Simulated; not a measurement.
## GaN (F-43m): Zn_Ga, q = +1

Aim: the structure, spin and electronic states of Zn_Ga in GaN (F-43m) with charge +1. The model is a cell of 54 host atoms with 1 Ga taken out and 1 Zn put in.

Calculated with an electronic-structure code; plane-wave PAW DFT, r2SCAN; relaxation of all atoms of a supercell at fixed charge in a uniform background; PAW set soft_1.

**1. Starting point**

The cell holds 54 atoms: 26 Ga, 27 N and 1 Zn. Its edges and angles: a = 9.542 Å, b = 9.542 Å, c = 9.542 Å, α = 60.0°, β = 60.0°, γ = 60.0°. It derives from GaN (space group F-43m). Nearest the centre at fractional (0.333, 0.667, 0.667): Zn35 at 0.00 Å, N30 at 1.95 Å, N18 at 1.95 Å, N34 at 1.95 Å, N36 at 1.95 Å, Ga33 at 3.18 Å, Ga17 at 3.18 Å, Ga29 at 3.18 Å. The cell carries charge +1.

As a file:

```xyz
54
Lattice="0.0000 6.7473 6.7473 6.7473 0.0000 6.7473 6.7473 6.7473 0.0000" Properties=species:S:1:pos:R:3 pbc="T T T"
Ga    0.0000    0.0000    0.0000
N     1.1245    1.1245    1.1245
Ga    2.2491    2.2491    0.0000
N     3.3736    3.3736    1.1245
Ga    4.4982    4.4982    0.0000
N     5.6227    5.6227    1.1245
Ga    2.2491    0.0000    2.2491
N     3.3736    1.1245    3.3736
Ga    4.4982    2.2491    2.2491
N     5.6227    3.3736    3.3736
Ga    6.7473    4.4982    2.2491
N     7.8718    5.6227    3.3736
Ga    4.4982    0.0000    4.4982
N     5.6227    1.1245    5.6227
Ga    6.7473    2.2491    4.4982
N     7.8718    3.3736    5.6227
Ga    8.9964    4.4982    4.4982
N    10.1209    5.6227    5.6227
Ga    0.0000    2.2491    2.2491
N     1.1245    3.3736    3.3736
Ga    2.2491    4.4982    2.2491
N     3.3736    5.6227    3.3736
Ga    4.4982    6.7473    2.2491
N     5.6227    7.8718    3.3736
Ga    2.2491    2.2491    4.4982
N     3.3736    3.3736    5.6227
Ga    4.4982    4.4982    4.4982
N     5.6227    5.6227    5.6227
Ga    6.7473    6.7473    4.4982
N     7.8718    7.8718    5.6227
Ga    4.4982    2.2491    6.7473
N     5.6227    3.3736    7.8718
Ga    6.7473    4.4982    6.7473
N     7.8718    5.6227    7.8718
Zn    8.9964    6.7473    6.7473
N    10.1209    7.8718    7.8718
Ga    0.0000    4.4982    4.4982
N     1.1245    5.6227    5.6227
Ga    2.2491    6.7473    4.4982
N     3.3736    7.8718    5.6227
Ga    4.4982    8.9964    4.4982
N     5.6227   10.1209    5.6227
Ga    2.2491    4.4982    6.7473
N     3.3736    5.6227    7.8718
Ga    4.4982    6.7473    6.7473
N     5.6227    7.8718    7.8718
Ga    6.7473    8.9964    6.7473
N     7.8718   10.1209    7.8718
Ga    4.4982    4.4982    8.9964
N     5.6227    5.6227   10.1209
Ga    6.7473    6.7473    8.9964
N     7.8718    7.8718   10.1209
Ga    8.9964    8.9964    8.9964
N    10.1209   10.1209   10.1209
```

Screening for the image-charge correction: ε∞ = 6.00, ε0 = 10.56, computed on the host (DFPT, PBEsol, on the r2SCAN cell), and a cell off the functional's own equilibrium shifts the ionic part.

The cell's shortest repeat is 9.5 Å.

**2. Relaxation, r2SCAN**

Random displacements of about 0.05 Å break the site symmetry at the start, so that the relaxation can reach a distorted minimum if there is one. Forces are taken on a 2×2×2 shifted mesh. The cell holds 1 electron fewer than the neutral one, with a uniform background that keeps it neutral on the whole.

qp1.relax/input.yaml

```yaml
crystal:
  lattice:
    - [0.0, 2.24909694, 2.24909694]
    - [2.24909694, 0.0, 2.24909694]
    - [2.24909694, 2.24909694, 0.0]
  atoms:
    - { symbol: Ga, position: [0.0, 0.0, 0.0] }
    - { symbol: "N", position: [0.25, 0.25, 0.25] }
  supercell: [3, 3, 3]
  defects: [{ substitution: { at: 34, symbol: Zn } }]
total_charge: 1
basis:
  ecutwfc: 500
  xc_grid: 2
hamiltonian:
  xc: r2scan
  pseudopotentials: { kind: paw, paw: { folder: soft_1 } }
kpoints:
  mp_grid: { grid: [2, 2, 2], shift: [0.5, 0.5, 0.5] }
scf:
  occupations: { method: fixed }
  max_iter: 80
output:
  forces: true
  charged_corrections:
    epsilon: 6.0
    static_epsilon: 10.56
    defect_position: [0.333333, 0.666667, 0.666667]
relax:
  f_tol: 0.02
  max_steps: 60
  random_displacement: { amplitude: 0.05, seed: 4350 }
checkpoint:
  write: "../qp1.relax.run"
  compress: false
  write_wavefunctions: false
  write_every: 100000
```

Run with:

```sh
$ dft run input.yaml --threads 8 --pin off --max-ram 18841MiB --backend cpu --events-out ev --progress --plain --runs-dir out
```

Numbers of over 12 decimals in the logs are rounded to 6 here.

Output:

```text
[... repeated set-up lines and file paths are left out, and long positions are rounded to six places ...]
Engine: dft, aarch64-unknown-linux-gnu
Pseudopotentials: kind: paw
Pseudopotential: Ga, paw, valence charge 13, recommended cutoff 500 eV (meta_gga), soft_1/Ga.paw
Pseudopotential: N, paw, valence charge 5, recommended cutoff 500 eV (meta_gga), soft_1/N.paw
Pseudopotential: Zn, paw, valence charge 12, recommended cutoff 500 eV (meta_gga), soft_1/Zn.paw
Functional definition: r2SCAN
  parameter k0 = 0.174
  parameter k1 = 0.065
  parameter a1 = 4.9479
  exchange = r2scan_x(k0 = k0, k1 = k1, a1 = a1)
  correlation = r2scan_c
Crystal: 54 atoms, lattice volume = 614.353 Å³
Basis set: ecut = 500 eV, 15593 PW (Γ), exchange–correlation on 144×144×144 points (8 copies of the dense FFT grid, shifted against one another)
Bands: 296, of which v1, the nominal top of the filled ones, is band 242 counted from 1 (241 counted from 0)
Symmetry: 1 space group operations
k-points: 4 of 8 (time reversal used)
Non-local potential: Ga, projectors of the file, l = 0: 2, l = 1: 2, l = 2: 3, l = 3: 1
Non-local potential: N, projectors of the file, l = 0: 2, l = 1: 2, l = 2: 1
Non-local potential: Zn, projectors of the file, l = 0: 2, l = 1: 2, l = 2: 3, l = 3: 1
PAW form: soft (Blöchl's): semilocal exchange-correlation on the pseudo side does not see the compensation charge
PAW frozen core: Ga, regenerated for the run's functional (the file was generated under x = pbe(κ = 0.804, μ = 0.219515), c = pbe(β = 0.066725))
PAW frozen core: N, regenerated for the run's functional (the file was generated under x = pbe(κ = 0.804, μ = 0.219515), c = pbe(β = 0.066725))
PAW frozen core: Zn, regenerated for the run's functional (the file was generated under x = pbe(κ = 0.804, μ = 0.219515), c = pbe(β = 0.066725))
PAW one-centre angular grid: Ga, 590 points (default); XC on 160 Gauss nodes
PAW one-centre angular grid: N, 302 points (default); XC on 160 Gauss nodes
PAW one-centre angular grid: Zn, 590 points (default); XC on 160 Gauss nodes
Initial density: superposition of atomic densities (chi_scale 0.1, normalization cell, long waves kept (reshape's long-wave potential 0.06 eV rms))
Initial wavefunctions: pseudopotential atomic-orbital guess
Functional: x = r2scan, c = r2scan; τ floored in thin density (d = 2e-4 eV/Å³)
SCF iter   1: F=—  HF=-112316.857632 eV  |F-HF|=—  |Δ(HF+E_count)|=         —  Δρ=1.19e-1  dr2=6.56e1  dr2_τ=7.18e0  ethr=3.10e-3  ⟨swp⟩=5.0  Hψ=3241  notcnv=0  defer=199
preconditioner: auto → Resta (q_TF=auto, 2.622 Å⁻¹)  ε∞=4.4  [insulator: Δε(μ)=0.041 eV  Ē_g=17.839 eV  n_scr=168 (ndim 8)  ℏωp=33.0 eV  f_vac=0.000  ε∞_Penn≈4.4]
SCF iter   2: F=—  HF=-112302.365934 eV  |F-HF|=—  |Δ(HF+E_count)|=    1.45e1  Δρ=5.25e-2  dr2=9.64e0  dr2_τ=9.34e-1  ethr=3.10e-3  ⟨swp⟩=2.0  Hψ=2278  notcnv=0  defer=205
SCF iter   3: F=—  HF=-112303.137536 eV  |F-HF|=—  |Δ(HF+E_count)|=   7.72e-1  Δρ=2.16e-2  dr2=3.10e0  dr2_τ=2.30e-1  ethr=1.99e-3  ⟨swp⟩=2.0  Hψ=1468  notcnv=0  defer=208
SCF iter   4: F=—  HF=-112303.235564 eV  |F-HF|=—  |Δ(HF+E_count)|=   9.80e-2  Δρ=1.70e-2  dr2=2.90e0  dr2_τ=2.28e-1  ethr=6.41e-4  ⟨swp⟩=2.0  Hψ=1785  notcnv=0  defer=208
SCF iter   5: F=—  HF=-112302.884473 eV  |F-HF|=—  |Δ(HF+E_count)|=   3.51e-1  Δρ=4.90e-3  dr2=1.10e-1  dr2_τ=4.22e-3  ethr=6.00e-4  ⟨swp⟩=2.0  Hψ=1866  notcnv=0  defer=208
SCF iter   6: F=—  HF=-112302.915817 eV  |F-HF|=—  |Δ(HF+E_count)|=   3.13e-2  Δρ=3.51e-3  dr2=7.07e-2  dr2_τ=5.45e-3  ethr=2.27e-5  ⟨swp⟩=3.0  Hψ=2172  notcnv=0  defer=208
SCF iter   7: F=—  HF=-112302.915309 eV  |F-HF|=—  |Δ(HF+E_count)|=   5.08e-4  Δρ=1.68e-3  dr2=1.69e-2  dr2_τ=9.14e-4  ethr=1.46e-5  ⟨swp⟩=2.0  Hψ=1867  notcnv=0  defer=208
SCF iter   8: F=—  HF=-112302.913114 eV  |F-HF|=—  |Δ(HF+E_count)|=   2.20e-3  Δρ=9.79e-4  dr2=6.41e-3  dr2_τ=3.37e-4  ethr=3.49e-6  ⟨swp⟩=2.0  Hψ=1862  notcnv=0  defer=208
SCF iter   9: F=—  HF=-112302.912474 eV  |F-HF|=—  |Δ(HF+E_count)|=   6.39e-4  Δρ=3.69e-4  dr2=8.03e-4  dr2_τ=2.28e-5  ethr=1.33e-6  ⟨swp⟩=2.0  Hψ=1086  notcnv=0  defer=199
SCF iter  10: F=—  HF=-112302.912444 eV  |F-HF|=—  |Δ(HF+E_count)|=   3.00e-5  Δρ=1.45e-4  dr2=1.24e-4  dr2_τ=1.21e-5  ethr=1.66e-7  ⟨swp⟩=2.0  Hψ=1312  notcnv=0  defer=208
SCF iter  11: F=—  HF=-112302.912444 eV  |F-HF|=—  |Δ(HF+E_count)|=   6.72e-7  Δρ=4.37e-5  dr2=1.08e-5  dr2_τ=1.19e-6  ethr=2.55e-8  ⟨swp⟩=2.0  Hψ=2008  notcnv=0  defer=208
SCF iter  12: F=-112302.912444 eV  HF=-112302.912445 eV  |F-HF|=5.22e-7  |Δ(HF+E_count)|=   1.14e-6  Δρ=1.95e-5  dr2=1.72e-6  dr2_τ=1.64e-7  ethr=2.07e-9  ⟨swp⟩=4.0  Hψ=3454  notcnv=0
SCF 1 converged in 12 iterations: F = -112302.912444 eV  dr2 = 1.72e-6
  greatest PAW one-centre occupation: 0.994 electrons in one spin orbital (limit 2), on the Ga atom at site 14 (counted from 0), in its partial waves of l = 2
relax step   1: F+E_penalty+E_count = -112302.91244425 eV  Δ(F+E_penalty+E_count) = +0.000e0 eV  max|allowed force component| = 1.452e0 eV/Å  Δτ_max = 0.0000 Å  (12 SCF iters, dr2 threshold 1.00e-5 eV, accepted)
[... the SCF cycles and remarks between the steps are left out from here to the last step ...]
relax step   2: F+E_penalty+E_count = -112303.82496105 eV  Δ(F+E_penalty+E_count) = -9.125e-1 eV  max|allowed force component| = 9.918e-1 eV/Å  Δτ_max = 0.0504 Å  (8 SCF iters, dr2 threshold 1.00e-4 eV, accepted)
relax step   3: F+E_penalty+E_count = -112304.19891697 eV  Δ(F+E_penalty+E_count) = -3.740e-1 eV  max|allowed force component| = 1.349e-1 eV/Å  Δτ_max = 0.0551 Å  (39 SCF iters, dr2 threshold 6.15e-5 eV, accepted)
relax step   4: F+E_penalty+E_count = -112304.20260471 eV  Δ(F+E_penalty+E_count) = -3.688e-3 eV  max|allowed force component| = 5.601e-2 eV/Å  Δτ_max = 0.0100 Å  (28 SCF iters, dr2 threshold 1.14e-6 eV, accepted)
SCF iter   1: F=—  HF=-112304.203192 eV  |F-HF|=—  |Δ(HF+E_count)|=         —  Δρ=2.18e-3  dr2=1.91e-2  dr2_τ=1.65e-3  ethr=5.24e-6  ⟨swp⟩=2.8  Hψ=2272  notcnv=0  defer=208
SCF iter   2: F=—  HF=-112304.208241 eV  |F-HF|=—  |Δ(HF+E_count)|=   5.05e-3  Δρ=2.75e-3  dr2=4.44e-2  dr2_τ=3.34e-3  ethr=3.96e-6  ⟨swp⟩=2.0  Hψ=1569  notcnv=0  defer=208  recentre
SCF iter   3: F=—  HF=-112304.203740 eV  |F-HF|=—  |Δ(HF+E_count)|=   4.50e-3  Δρ=1.72e-3  dr2=1.19e-2  dr2_τ=4.86e-4  ethr=3.96e-6  ⟨swp⟩=2.0  Hψ=1865  notcnv=0  defer=208
SCF iter   4: F=—  HF=-112304.203308 eV  |F-HF|=—  |Δ(HF+E_count)|=   4.32e-4  Δρ=1.53e-3  dr2=9.08e-3  dr2_τ=1.02e-4  ethr=2.46e-6  ⟨swp⟩=1.0  Hψ=986  notcnv=0  defer=198
[...]
SCF iter  17: F=—  HF=-112304.203086 eV  |F-HF|=—  |Δ(HF+E_count)|=   8.18e-6  Δρ=9.33e-5  dr2=3.38e-5  dr2_τ=2.64e-6  ethr=6.22e-8  ⟨swp⟩=1.0  Hψ=986  notcnv=0  defer=198
SCF iter  18: F=—  HF=-112304.203036 eV  |F-HF|=—  |Δ(HF+E_count)|=   5.04e-5  Δρ=1.35e-4  dr2=6.85e-5  dr2_τ=2.13e-6  ethr=6.98e-9  ⟨swp⟩=1.0  Hψ=986  notcnv=0  defer=198
SCF iter  19: F=—  HF=-112304.203036 eV  |F-HF|=—  |Δ(HF+E_count)|=   7.20e-8  Δρ=5.22e-5  dr2=1.02e-5  dr2_τ=1.89e-7  ethr=6.98e-9  ⟨swp⟩=1.0  Hψ=986  notcnv=0  defer=198
SCF iter  20: F=—  HF=-112304.203036 eV  |F-HF|=—  |Δ(HF+E_count)|=   6.30e-9  Δρ=2.49e-5  dr2=2.42e-6  dr2_τ=1.08e-7  ethr=2.11e-9  ⟨swp⟩=1.0  Hψ=986  notcnv=0  defer=198
SCF iter  21: F=—  HF=-112304.203036 eV  |F-HF|=—  |Δ(HF+E_count)|=   1.75e-8  Δρ=1.12e-5  dr2=4.87e-7  dr2_τ=2.82e-8  ethr=5.00e-10  ⟨swp⟩=1.0  Hψ=986  notcnv=0  defer=198
SCF iter  22: F=—  HF=-112304.203036 eV  |F-HF|=—  |Δ(HF+E_count)|=   9.23e-9  Δρ=2.24e-5  dr2=1.91e-6  dr2_τ=4.30e-8  ethr=1.01e-10  ⟨swp⟩=1.0  Hψ=986  notcnv=0  defer=198  recentre
SCF iter  23: F=—  HF=-112304.203036 eV  |F-HF|=—  |Δ(HF+E_count)|=  4.95e-10  Δρ=2.08e-5  dr2=1.65e-6  dr2_τ=4.35e-8  ethr=1.01e-10  ⟨swp⟩=1.0  Hψ=986  notcnv=0  defer=198
SCF iter  24: F=—  HF=-112304.203036 eV  |F-HF|=—  |Δ(HF+E_count)|=   1.19e-9  Δρ=1.62e-5  dr2=1.00e-6  dr2_τ=2.51e-8  ethr=1.01e-10  ⟨swp⟩=1.0  Hψ=986  notcnv=0  defer=198
SCF iter  25: F=—  HF=-112304.203036 eV  |F-HF|=—  |Δ(HF+E_count)|=  3.93e-10  Δρ=1.39e-5  dr2=7.36e-7  dr2_τ=2.12e-8  ethr=1.01e-10  ⟨swp⟩=1.0  Hψ=986  notcnv=0  defer=198
SCF iter  26: F=—  HF=-112304.203036 eV  |F-HF|=—  |Δ(HF+E_count)|=   1.06e-9  Δρ=6.74e-6  dr2=1.72e-7  dr2_τ=4.97e-9  ethr=1.01e-10  ⟨swp⟩=1.0  Hψ=986  notcnv=0  defer=198
SCF iter  27: F=-112304.203036 eV  HF=-112304.203036 eV  |F-HF|=4.62e-8  |Δ(HF+E_count)|=  2.04e-10  Δρ=4.38e-6  dr2=7.32e-8  dr2_τ=2.23e-9  ethr=2.07e-11  ⟨swp⟩=1.0  Hψ=2186  notcnv=0
SCF 5 converged in 27 iterations: F = -112304.203036 eV  dr2 = 7.32e-8
relax step   5: F+E_penalty+E_count = -112304.20303577 eV  Δ(F+E_penalty+E_count) = -4.311e-4 eV  max|allowed force component| = 9.934e-3 eV/Å  Δτ_max = 0.0051 Å  (27 SCF iters, accepted)
NSCF: frozen V_eff on 4 k-points
the band table was solved once a step of the walk had ended and its energy, with any forces and stress, was formed, with the checks that follow a solve (4592 applications of the Hamiltonian). They found nothing against the state; [...]
WARN: a fill by count may have filled part of one level: at k-index 0 the highest filled band, 9.378113 eV, and the lowest empty band, 9.378284 eV, stand 1.708e-4 eV apart, within the solve's uncertainty, 3.162e-4 eV. [...]
iter 1 solved again at ethr=1.09e-11 eV; its pass at ethr=3.10e-3 eV (dr2=5.27e-8 eV) is discarded
SCF iter   1: F=—  HF=-112304.203036 eV  |F-HF|=—  |Δ(HF+E_count)|=         —  Δρ=4.38e-6  dr2=7.32e-8  dr2_τ=2.23e-9  ethr=1.09e-11  ⟨swp⟩=1.0  Hψ=3296  notcnv=0
SCF iter   2: F=—  HF=-112304.203036 eV  |F-HF|=—  |Δ(HF+E_count)|=   6.60e-7  Δρ=2.89e-4  dr2=3.22e-4  dr2_τ=1.05e-5  ethr=1.09e-11  ⟨swp⟩=3.0  Hψ=3044  notcnv=0  recentre
SCF iter   3: F=-112304.203036 eV  HF=-112304.203036 eV  |F-HF|=5.00e-8  |Δ(HF+E_count)|=   6.60e-7  Δρ=4.68e-6  dr2=8.11e-8  dr2_τ=2.62e-9  ethr=1.09e-11  ⟨swp⟩=1.5  Hψ=3073  notcnv=0
SCF 6 converged in 3 iterations: F = -112304.203036 eV  dr2 = 8.11e-8
NSCF: frozen V_eff on 4 k-points
the band table was solved once a step of the walk had ended and its energy, with any forces and stress, was formed, with the checks that follow a solve (3597 applications of the Hamiltonian). They found nothing against the state; [...]
WARN: a fill by count may have filled part of one level: at k-index 0 the highest filled band, 9.378112 eV, and the lowest empty band, 9.378283 eV, stand 1.709e-4 eV apart, within the solve's uncertainty, 3.162e-4 eV. [...]
SCF converged after 3 iterations
Free energy (F): -112304.203036 eV
Harris-Foulkes:  -112304.203036 eV  (|F-HF|=5.00e-8)
Internal energy: -112304.203036 eV  (E = F + TS)
E sigma→0 (E₀):  -112304.203036 eV
Fermi energy:    9.378112 eV
--- Per-component energies (eV) ---
  E_band       = -375.035664
  E_kinetic    = 6506.710108
  E_local      = -38772.010278  (includes V_loc(G=0)·N_el)
  E_nonlocal   = -519.899032
  E_hartree    = 24082.940075
  E_xc         = -3128.780141
  E_vxc        = -3758.280329  (∫ρ·V_xc dr)
  E_paw        = -57716.455921  (= ΣΔE_a)
  E_vpaw       = -12202.765027  (= ΣTr[D̂ρ^β])
  E_aug_tail   = 0.000515  (compensation charges beyond the density's cutoff)
  E_vtau       = 205.328404  (kinetic-family band-sum trace: ∫τ·v_τ [+ j·A + Jᵃ·Aᵃ] dr)
  E_ewald      = -42738.747796
  E_core_change = -17.960565  (= ΣΔE_core)
  E_smearing   = -0.000000  (= −TS)
  E_closure    = 0.000000  (closes the sum)
  E_deformation_potential = 17.977963  (in the stress; not in F)
  Σ components = -112304.203036   (vs F -112304.203036, Δ=0.00e0)
--- Forces (eV/Å), atoms counted from 1 ---
  atom   1  Ga    -0.00248441     0.00009888     0.00009851
  atom   2  N      0.00172556     0.00371132    -0.00077334
  [... 14 atoms left out ...]
  atom  17  Ga     0.00135894     0.00244036    -0.00049627
  atom  18  N     -0.00728040    -0.00291476     0.00595905
  [... 6 atoms left out ...]
  atom  25  Ga     0.00201299    -0.00091596     0.00005926
  [... 3 atoms left out ...]
  atom  29  Ga    -0.00248360     0.00013962     0.00013506
  atom  30  N     -0.00253956     0.00356937     0.00483911
  [... 2 atoms left out ...]
  atom  33  Ga    -0.00208180     0.00270878    -0.00221303
  atom  34  N     -0.00441928    -0.00874195     0.00803022
  atom  35  Zn     0.00985371     0.00669491    -0.00505866
  atom  36  N     -0.00421087    -0.00315442     0.00349359
  [... 10 atoms left out ...]
  atom  47  Ga     0.00139272     0.00279941    -0.00903444
  [... 7 atoms left out ...]
  max |Σ_I F_I| component: 3.46e-3 eV/Å
--- Charged-cell corrections in eV (Makov–Payne, q = +1.000 e, ε = 10.560) ---
  F (periodic)     = -112304.203036  (uncorrected; the corrections below are reported, never added to it)
  E_corr1          = +0.231646  (monopole, q²α_M/2εL)
  F Makov-Payne    = -112303.971390  (F + E_corr1; no measured alignment; for a localised charge, not one spread in a band: unchecked)
  no potential alignment in this run, which stands beside a crystal: run the host's input off dft write-host-input, and read the two finished runs by dft place-levels (neither reads a slab, a wire or a sheet, whose cell leaves a vacuum)
--- Band table (eV) ---
  k-point 0: bands = ["-7.3266", "-6.8535", "-6.6630", "-6.6628", [... 288 left out ...] "18.5933", "18.7802", "18.8729", "19.0375"]
  k-point 1: bands = ["-7.1418", "-6.9794", "-6.8337", "-6.7368", [... 288 left out ...] "18.4486", "18.4495", "18.7910", "19.1987"]
  [... further k-points left out ...]
--- Relaxed structure (5 steps of the walk, 5 accepted, 0 SCFs on fresh bases) ---
  F+E_penalty+E_count = -112304.20303577 eV   max|allowed force component| = 9.934e-3 eV/Å
  atoms:
    - { symbol: Ga, position: [-0.000192, 0.000569, 1.5163604339674011e-5] }
    - { symbol: N, position: [0.083132, 0.083734, 0.083169] }
    [... 14 atoms left out ...]
    - { symbol: Ga, position: [4.7400508210559966e-5, 0.666984, 0.666501] }
    - { symbol: N, position: [0.075492, 0.752196, 0.752022] }
    [... 6 atoms left out ...]
    - { symbol: Ga, position: [0.332667, 0.335032, -0.000233] }
    [... 3 atoms left out ...]
    - { symbol: Ga, position: [0.332923, 0.334168, 0.666411] }
    - { symbol: N, position: [0.418181, 0.409666, 0.751798] }
    [... 2 atoms left out ...]
    - { symbol: Ga, position: [0.332898, 0.667134, 0.333581] }
    - { symbol: N, position: [0.418135, 0.752329, 0.409310] }
    - { symbol: Zn, position: [0.333843, 0.667973, 0.667173] }
    - { symbol: N, position: [0.418009, 0.752151, 0.751687] }
    [... 10 atoms left out ...]
    - { symbol: Ga, position: [0.666279, 0.335048, 0.666184] }
    [... 7 atoms left out ...]
```

Run time: 4.4 min. Hardware: 8 threads of Arm Neoverse V2, shared host; peak memory 4.8 GiB.

Relaxation path:

```
step  energy less that of the first step (eV)  largest force component (eV/Å)
   1                                   0.0000                          1.4521
   2                                  -0.9125                          0.9918
   3                                  -1.2865                          0.1349
   4                                  -1.2902                          0.0560
   5                                  -1.2906                          0.0099
```

The atoms that moved most (Å, from the sites as typed, ahead of the random displacement, the mean shift of all atoms taken out):

```
atom      dx      dy      dz  length
 N18   0.026  -0.037  -0.039   0.059
 N30  -0.038   0.025  -0.038   0.059
 N34  -0.037  -0.037   0.025   0.058
 N36   0.023   0.023   0.023   0.040
Zn35   0.010   0.010   0.011   0.018
 Ga5  -0.004   0.006   0.008   0.011
Ga47   0.006  -0.003   0.008   0.010
Ga25   0.007  -0.003   0.006   0.010
```

The largest force component ends at 0.0099 eV/Å, within the tolerance of 0.02 eV/Å. The energy fell by 1.29 eV, counted from the randomly displaced start.

Neighbours of Zn35 at the end:

```
atom  distance (Å)
 N36         1.970
 N34         2.009
 N30         2.013
 N18         2.013
Ga53         3.164
Ga23         3.164
Ga31         3.164
Ga51         3.173
 Ga5         3.174
Ga21         3.174
Ga47         3.175
Ga25         3.175
Ga13         3.177
Ga33         3.192
Ga17         3.193
Ga29         3.193
```

**3. What came out**

- charge: +1
- total moment: none, the run has no spin polarisation
- energy over the lowest state of this charge, uncorrected: 0.06 eV
- energy gained in the first finished relaxation of this state as set up: 1.29 eV, from the randomly displaced start
- largest displacement from the ideal sites: 0.06 Å
- neighbours of Zn35: N 1.97, N 2.01, N 2.01, N 2.01, Ga 3.16, Ga 3.16, Ga 3.16, Ga 3.17, Ga 3.17, Ga 3.17, Ga 3.17, Ga 3.18, Ga 3.18, Ga 3.19 Å
- move of Zn35 off its site: 0.02 Å

**Reading.** At charge +1 the cell relaxes by 1.29 eV from its start (a figure that depends in part on that start) in its first finished relaxation; after the last one (r2SCAN) atoms stand up to 0.06 Å from the ideal sites. Another run of this charge, with another spin or start, lies 0.06 eV lower under r2SCAN at a 2×2×2 shifted mesh, a margin that sampling or further relaxation can turn. The energy fell by 1.291 eV from the randomly displaced start; against the sites as typed, N18 ends farthest off, by 0.06 Å, once the mean shift is taken out. The character of the states at the filling edge was not obtained, because no run with that analysis finished for this charge. What this leaves open: r2SCAN makes the gap too small and tends to spread out bound carriers.

[Logs are printed without paths, hosts, clocks, repeated set-up lines and the standing remarks that a program may print on its own settings, such as how far it seeks lower states.]

[Hosts, paths, dates, database ids (printed as entryN), source tags and the programs' standing remarks are cut or masked in the printed files.]

[A defect's name tells the site on which it was built; relaxed atoms can leave that site.]

[For some hosts the program warned that the k-mesh of the response run may be too coarse for force constants and the static dielectric constant; such warnings are not shown here.]
